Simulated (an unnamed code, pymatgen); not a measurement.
## Cs2NiCl4: diffraction from a script

Aim: the powder lines of Cs2NiCl4, from the structure by a short script. The structure is made up (other elements in a known structure type) and was relaxed with DFT (PBE) in that symmetry; it need not be stable.

Library: pymatgen 2026.9.24; kinematic powder X-ray diffraction, neutral independent atoms without anomalous dispersion, Lorentz-polarisation factor of an unpolarised beam without monochromator.

## Run 1: Cu Kα (mean) X-rays, λ = 1.54184 Å

Contents of sample.cif:

```cif
data_sample
_cell_length_a 5.09259
_cell_length_b 5.09259
_cell_length_c 16.84035
_cell_angle_alpha 90.0000
_cell_angle_beta 90.0000
_cell_angle_gamma 90.0000
_space_group_name_H-M_alt 'I4/mmm'
_space_group_IT_number 139
loop_
_space_group_symop_operation_xyz
  'x,y,z'
  '-x,-y,-z'
  '-y,x,z'
  'y,-x,-z'
  '-x,-y,z'
  'x,y,-z'
  'y,-x,z'
  '-y,x,-z'
  'x,-y,-z'
  '-x,y,z'
  '-y,-x,-z'
  'y,x,z'
  '-x,y,-z'
  'x,-y,z'
  'y,x,-z'
  '-y,-x,z'
  'x+1/2,y+1/2,z+1/2'
  '-x+1/2,-y+1/2,-z+1/2'
  '-y+1/2,x+1/2,z+1/2'
  'y+1/2,-x+1/2,-z+1/2'
  '-x+1/2,-y+1/2,z+1/2'
  'x+1/2,y+1/2,-z+1/2'
  'y+1/2,-x+1/2,z+1/2'
  '-y+1/2,x+1/2,-z+1/2'
  'x+1/2,-y+1/2,-z+1/2'
  '-x+1/2,y+1/2,z+1/2'
  '-y+1/2,-x+1/2,-z+1/2'
  'y+1/2,x+1/2,z+1/2'
  '-x+1/2,y+1/2,-z+1/2'
  'x+1/2,-y+1/2,z+1/2'
  'y+1/2,x+1/2,-z+1/2'
  '-y+1/2,-x+1/2,z+1/2'
loop_
_atom_site_label
_atom_site_type_symbol
_atom_site_fract_x
_atom_site_fract_y
_atom_site_fract_z
_atom_site_occupancy
  Cs1 Cs 0.000000 0.000000 0.35740 1
  Ni1 Ni 0.000000 0.000000 0.000000 1
  Cl1 Cl 0.500000 0.000000 0.000000 1
  Cl2 Cl 0.000000 0.000000 0.14114 1
```

run.py:

```python
from pymatgen.analysis.diffraction.xrd import XRDCalculator
from pymatgen.core import Structure

s = Structure.from_file("sample.cif")
print(s.composition.formula, "|", len(s), "sites | density %.3f g/cm^3" % s.density)
calc = XRDCalculator(wavelength="CuKa")
pat = calc.get_pattern(s, two_theta_range=(0, 55))
from math import pi
print("  2theta        Q        d        I  hkl")
for tt, d, i, hkls in zip(pat.x, pat.d_hkls, pat.y, pat.hkls):
    if i >= 2:
        print(f"{tt:8.3f} {2 * pi / d:8.4f} {d:8.4f} {i:8.2f}  " + " ".join("(" + " ".join(map(str, h["hkl"])) + ")x%d" % h["multiplicity"] for h in hkls))
```

```console
$ python run.py
```

```text
Cs4 Ni2 Cl8 | 14 sites | density 3.546 g/cm^3
  2theta        Q        d        I  hkl
  10.506   0.7462   8.4202    15.59  (0 0 2)x2
  18.199   1.2890   4.8746     7.54  (1 0 1)x8
  21.102   1.4924   4.2101    16.04  (0 0 4)x2
  23.588   1.6659   3.7717   100.00  (1 0 3)x8
  24.724   1.7448   3.6010    87.61  (1 1 0)x4
  26.929   1.8977   3.3109     8.68  (1 1 2)x8
  31.855   2.2366   2.8093     9.56  (1 0 5)x8
  31.885   2.2386   2.8067    24.67  (0 0 6)x2
  32.725   2.2960   2.7365    75.36  (1 1 4)x8
  35.247   2.4676   2.5463    71.13  (2 0 0)x4
  36.879   2.5779   2.4373     2.43  (2 0 2)x8
  39.946   2.7840   2.2569     2.53  (2 1 1)x16
  40.760   2.8383   2.2137    16.48  (1 1 6)x8
  41.443   2.8838   2.1788    10.98  (2 0 4)x8
  41.514   2.8885   2.1753     6.40  (1 0 7)x8
  42.852   2.9773   2.1104    42.11  (2 1 3)x16
  42.966   2.9848   2.1050    11.05  (0 0 8)x2
  48.237   3.3304   1.8866     5.93  (2 1 5)x16
  48.257   3.3317   1.8859    28.64  (2 0 6)x8
  50.201   3.4574   1.8173    10.14  (1 1 8)x8
  50.703   3.4897   1.8005    23.69  (2 2 0)x4
  52.072   3.5774   1.7563     2.53  (1 0 9)x8
```

Run time: 1.7 s on 4 threads of Arm Neoverse V1, with other jobs on the host, peak memory 0.17 GiB.

22 lines are printed; the strongest is 103 at 23.59° (d = 3.772 Å).

## Run 2: Cu Kα (mean) X-rays, λ = 1.54184 Å

sample.cif:

```cif
data_sample
_cell_length_a 5.09259
_cell_length_b 5.09265
_cell_length_c 16.84056
_cell_angle_alpha 90.5730
_cell_angle_beta 90.0000
_cell_angle_gamma 90.0000
_space_group_name_H-M_alt 'P 1'
_space_group_IT_number 1
loop_
_space_group_symop_operation_xyz
  'x,y,z'
loop_
_atom_site_label
_atom_site_type_symbol
_atom_site_fract_x
_atom_site_fract_y
_atom_site_fract_z
_atom_site_occupancy
  Cs1 Cs 0.000000 0.000000 0.35740 1
  Cs2 Cs 0.500000 0.500000 0.14260 1
  Cs3 Cs 0.500000 0.500000 0.85740 1
  Cs4 Cs 0.000000 0.000000 0.64260 1
  Ni1 Ni 0.000000 0.000000 0.000000 1
  Ni2 Ni 0.500000 0.500000 0.500000 1
  Cl1 Cl 0.500000 0.000000 0.000000 1
  Cl2 Cl 0.000000 0.500000 0.000000 1
  Cl3 Cl 0.000000 0.000000 0.14114 1
  Cl4 Cl 0.500000 0.500000 0.35886 1
  Cl5 Cl 0.000000 0.500000 0.500000 1
  Cl6 Cl 0.500000 0.000000 0.500000 1
  Cl7 Cl 0.500000 0.500000 0.64114 1
  Cl8 Cl 0.000000 0.000000 0.85886 1
```

```console
$ python run.py
```

```text
Cs4 Ni2 Cl8 | 14 sites | density 3.546 g/cm^3
  2theta        Q        d        I  hkl
  10.507   0.7462   8.4199    17.79  (0 0 2)x2
  18.149   1.2854   4.8880     2.16  (0 1 -1)x2
  18.199   1.2890   4.8746     4.30  (1 0 1)x4
  18.251   1.2926   4.8609     2.14  (0 1 1)x2
  21.103   1.4925   4.2099    18.31  (0 0 4)x2
  23.470   1.6576   3.7905    28.88  (0 1 -3)x2
  23.588   1.6659   3.7717    57.07  (1 0 3)x4
  23.708   1.6742   3.7530    28.19  (0 1 3)x2
  24.724   1.7449   3.6009   100.00  (1 1 0)x4
  26.859   1.8929   3.3194     4.99  (1 1 -2)x4
  26.999   1.9026   3.3024     4.92  (1 1 2)x4
  31.706   2.2264   2.8222     2.76  (0 1 -5)x2
  31.856   2.2367   2.8092     5.46  (1 0 5)x4
  31.886   2.2387   2.8066    28.16  (0 0 6)x2
  32.006   2.2470   2.7963     2.69  (0 1 5)x2
  32.608   2.2881   2.7461    43.46  (1 1 -4)x4
  32.843   2.3041   2.7270    42.57  (1 1 4)x4
  35.247   2.4676   2.5463    40.60  (2 0 0)x2
  35.248   2.4677   2.5462    40.59  (0 2 0)x2
  40.615   2.8286   2.2213     9.50  (1 1 -6)x4
  40.907   2.8481   2.2061     9.31  (1 1 6)x4
  41.253   2.8711   2.1884     3.17  (0 2 -4)x2
  41.444   2.8838   2.1788     6.27  (2 0 4)x4
  41.515   2.8886   2.1752     3.65  (1 0 7)x4
  41.637   2.8966   2.1691     3.09  (0 2 4)x2
  42.713   2.9681   2.1169    12.13  (1 2 -3)x4
  42.782   2.9726   2.1137    12.07  (2 1 -3)x4
  42.922   2.9819   2.1071    11.96  (2 1 3)x4
  42.968   2.9849   2.1050    12.61  (0 0 8)x2
  42.993   2.9866   2.1038    11.91  (1 2 3)x4
  48.003   3.3152   1.8953     8.31  (0 2 -6)x2
  48.258   3.3318   1.8858    16.34  (2 0 6)x4
[... 4 lines left out ...]
```

It took 1.6 s on 4 threads of Arm Neoverse V1, on a shared host, peak memory 0.17 GiB.

36 lines are printed; the strongest is 110 at 24.72° (d = 3.601 Å), with strain component yz (engineering shear), fractional coordinates held, strain = -0.01.

## Run 3: Cu Kα (mean) X-rays, λ = 1.54184 Å

Changes to sample.cif:

```diff
@@ -3,3 +3,3 @@
-_cell_length_b 5.09265
-_cell_length_c 16.84056
-_cell_angle_alpha 90.5730
+_cell_length_b 5.09316
+_cell_length_c 16.84225
+_cell_angle_alpha 91.7187
```

```console
$ python run.py
```

```text
Cs4 Ni2 Cl8 | 14 sites | density 3.547 g/cm^3
  2theta        Q        d        I  hkl
  10.510   0.7465   8.4173    17.79  (0 0 2)x2
  18.052   1.2786   4.9139     2.19  (0 1 -1)x2
  18.200   1.2890   4.8744     4.30  (1 0 1)x4
  18.357   1.3001   4.8329     2.11  (0 1 1)x2
  21.109   1.4929   4.2087    18.31  (0 0 4)x2
  23.236   1.6414   3.8280    29.59  (0 1 -3)x2
  23.592   1.6661   3.7712    57.08  (1 0 3)x4
  23.951   1.6911   3.7154    27.52  (0 1 3)x2
  24.728   1.7451   3.6004   100.00  (1 1 0)x4
  26.723   1.8835   3.3360     5.07  (1 1 -2)x4
  27.144   1.9126   3.2852     4.84  (1 1 2)x4
  31.412   2.2063   2.8479     2.83  (0 1 -5)x2
  31.863   2.2371   2.8086     5.46  (1 0 5)x4
  31.896   2.2394   2.8058    28.14  (0 0 6)x2
  32.315   2.2680   2.7703     2.63  (0 1 5)x2
  32.379   2.2724   2.7650    44.36  (1 1 -4)x4
  33.084   2.3205   2.7077    41.70  (1 1 4)x4
  35.247   2.4676   2.5463    40.61  (2 0 0)x2
  35.259   2.4684   2.5454    40.57  (0 2 0)x2
  40.332   2.8097   2.2362     9.69  (1 1 -6)x4
  40.879   2.8462   2.2076     3.26  (0 2 -4)x2
  41.208   2.8681   2.1907     9.12  (1 1 6)x4
  41.447   2.8841   2.1786     6.27  (2 0 4)x4
  41.526   2.8893   2.1747     3.65  (1 0 7)x4
  42.031   2.9228   2.1497     3.01  (0 2 4)x2
  42.442   2.9501   2.1298    12.35  (1 2 -3)x4
  42.646   2.9636   2.1201    12.19  (2 1 -3)x4
  42.981   2.9858   2.1043    12.60  (0 0 8)x2
  43.066   2.9915   2.1004    11.85  (2 1 3)x4
  43.283   3.0058   2.0904    11.69  (1 2 3)x4
  47.504   3.2827   1.9140     8.59  (0 2 -6)x2
  48.265   3.3322   1.8856    16.34  (2 0 6)x4
[... 4 lines left out ...]
```

It took 1.5 s on 4 threads of Arm Neoverse V1 (shared host), peak memory 0.17 GiB.

36 lines are printed; the strongest is 110 at 24.73° (d = 3.600 Å), with strain component yz (engineering shear), fractional coordinates held, strain = -0.03.

## Run 4

Contents of sample.cif:

```cif
data_sample
_cell_length_a 5.09259
_cell_length_b 5.09259
_cell_length_c 16.84035
_cell_angle_alpha 90.0000
_cell_angle_beta 90.0000
_cell_angle_gamma 90.0000
_space_group_name_H-M_alt 'I4/mmm'
_space_group_IT_number 139
loop_
_space_group_symop_operation_xyz
  'x,y,z'
  '-x,-y,-z'
  '-y,x,z'
  'y,-x,-z'
  '-x,-y,z'
  'x,y,-z'
  'y,-x,z'
  '-y,x,-z'
  'x,-y,-z'
  '-x,y,z'
  '-y,-x,-z'
  'y,x,z'
  '-x,y,-z'
  'x,-y,z'
  'y,x,-z'
  '-y,-x,z'
  'x+1/2,y+1/2,z+1/2'
  '-x+1/2,-y+1/2,-z+1/2'
  '-y+1/2,x+1/2,z+1/2'
  'y+1/2,-x+1/2,-z+1/2'
  '-x+1/2,-y+1/2,z+1/2'
  'x+1/2,y+1/2,-z+1/2'
  'y+1/2,-x+1/2,z+1/2'
  '-y+1/2,x+1/2,-z+1/2'
  'x+1/2,-y+1/2,-z+1/2'
  '-x+1/2,y+1/2,z+1/2'
  '-y+1/2,-x+1/2,-z+1/2'
  'y+1/2,x+1/2,z+1/2'
  '-x+1/2,y+1/2,-z+1/2'
  'x+1/2,-y+1/2,z+1/2'
  'y+1/2,x+1/2,-z+1/2'
  '-y+1/2,-x+1/2,z+1/2'
loop_
_atom_site_label
_atom_site_type_symbol
_atom_site_fract_x
_atom_site_fract_y
_atom_site_fract_z
_atom_site_occupancy
  Cs1 Cs 0.000000 0.000000 0.35740 1
  Ni1 Ni 0.000000 0.000000 0.000000 1
  Cl1 Cl 0.500000 0.000000 0.000000 1
  Cl2 Cl 0.000000 0.000000 0.14114 1
```

Contents of run.py:

```python
from pymatgen.analysis.diffraction.xrd import XRDCalculator
from pymatgen.io.cif import CifParser

s = CifParser("sample.cif", occupancy_tolerance=1.01).parse_structures(primitive=False)[0]
print(s.composition.formula, "|", len(s), "sites | density %.3f g/cm^3" % s.density)
calc = XRDCalculator(wavelength="CuKa1")
pat = calc.get_pattern(s, two_theta_range=(90, 10))
print("2theta      d       I   hkl x multiplicity")
for tt, d, i, hkls in zip(pat.x, pat.d_hkls, pat.y, pat.hkls):
    if i >= 1:
        print("%7.3f %7.4f %7.2f  " % (tt, d, i) + " ".join("(" + " ".join(map(str, h["hkl"])) + ")x%d" % h["multiplicity"] for h in hkls))
```

```console
$ python run.py
```

```text
Cs4 Ni2 Cl8 | 14 sites | density 3.546 g/cm^3
ValueError: not enough values to unpack (expected 3, got 0)
```

It took 1.5 s on 4 threads of Arm Neoverse V1, with other jobs on the host, peak memory 0.17 GiB.

What went wrong?

The fault: two-theta limits reversed. The range goes low to high. This output isn't the pattern of the compound under the conditions meant.

## Run 5: Cu Kα (mean) X-rays, λ = 1.54184 Å

Changes to sample.cif:

```diff
@@ -2,3 +2,3 @@
-_cell_length_a 5.09259
-_cell_length_b 5.09259
-_cell_length_c 16.84035
+_cell_length_a 5.04166
+_cell_length_b 5.04166
+_cell_length_c 16.67195
```

Contents of run.py:

```python
from pymatgen.analysis.diffraction.xrd import XRDCalculator
from pymatgen.core import Structure

s = Structure.from_file("sample.cif")
print(s.composition.formula, "|", len(s), "sites | density %.3f g/cm^3" % s.density)
calc = XRDCalculator(wavelength="CuKa")
pat = calc.get_pattern(s, two_theta_range=(0, 55))
from math import pi
print("  2theta        Q        d        I  hkl")
for tt, d, i, hkls in zip(pat.x, pat.d_hkls, pat.y, pat.hkls):
    if i >= 2:
        print(f"{tt:8.3f} {2 * pi / d:8.4f} {d:8.4f} {i:8.2f}  " + " ".join("(" + " ".join(map(str, h["hkl"])) + ")x%d" % h["multiplicity"] for h in hkls))
```

```console
$ python run.py
```

```text
Cs4 Ni2 Cl8 | 14 sites | density 3.654 g/cm^3
  2theta        Q        d        I  hkl
  10.613   0.7537   8.3360    15.63  (0 0 2)x2
  18.385   1.3020   4.8258     7.56  (1 0 1)x8
  21.318   1.5075   4.1680    16.05  (0 0 4)x2
  23.830   1.6827   3.7340   100.00  (1 0 3)x8
  24.977   1.7625   3.5650    87.51  (1 1 0)x4
  27.206   1.9169   3.2778     8.64  (1 1 2)x8
  32.186   2.2592   2.7812     9.53  (1 0 5)x8
  32.215   2.2612   2.7787    24.55  (0 0 6)x2
  33.065   2.3192   2.7092    74.96  (1 1 4)x8
  35.615   2.4925   2.5208    70.73  (2 0 0)x4
  37.265   2.6040   2.4129     2.41  (2 0 2)x8
  40.367   2.8121   2.2344     2.52  (2 1 1)x16
  41.190   2.8670   2.1916    16.39  (1 1 6)x8
  41.882   2.9129   2.1570    10.92  (2 0 4)x8
  41.953   2.9177   2.1535     6.38  (1 0 7)x8
  43.306   3.0073   2.0893    41.88  (2 1 3)x16
  43.422   3.0150   2.0840    10.96  (0 0 8)x2
  48.755   3.3640   1.8678     5.88  (2 1 5)x16
  48.776   3.3654   1.8670    28.38  (2 0 6)x8
  50.744   3.4923   1.7991    10.06  (1 1 8)x8
  51.252   3.5249   1.7825    23.47  (2 2 0)x4
  52.638   3.6136   1.7388     2.51  (1 0 9)x8
```

Run time: 1.6 s on 4 threads of Arm Neoverse V1, with other jobs on the host, peak memory 0.17 GiB.

22 lines are printed; the strongest is 103 at 23.83° (d = 3.734 Å), with all axes scaled by 0.99.

**Reading.** The cell of run 1 is tetragonal, I4/mmm. All indices obey h+k+l=2n, so the lattice is body-centred (I). The space group sets no further condition on zones or rows. Absences alone leave I4, I-4, I4/m, I422, I4mm, I-4m2, I-42m and I4/mmm; intensities must choose among them.

[Logs are printed without paths, hosts, clocks, repeated set-up lines and the standing remarks that a program may print on its own settings, such as how far it seeks lower states.]

[A formula made up here can match a known compound.]
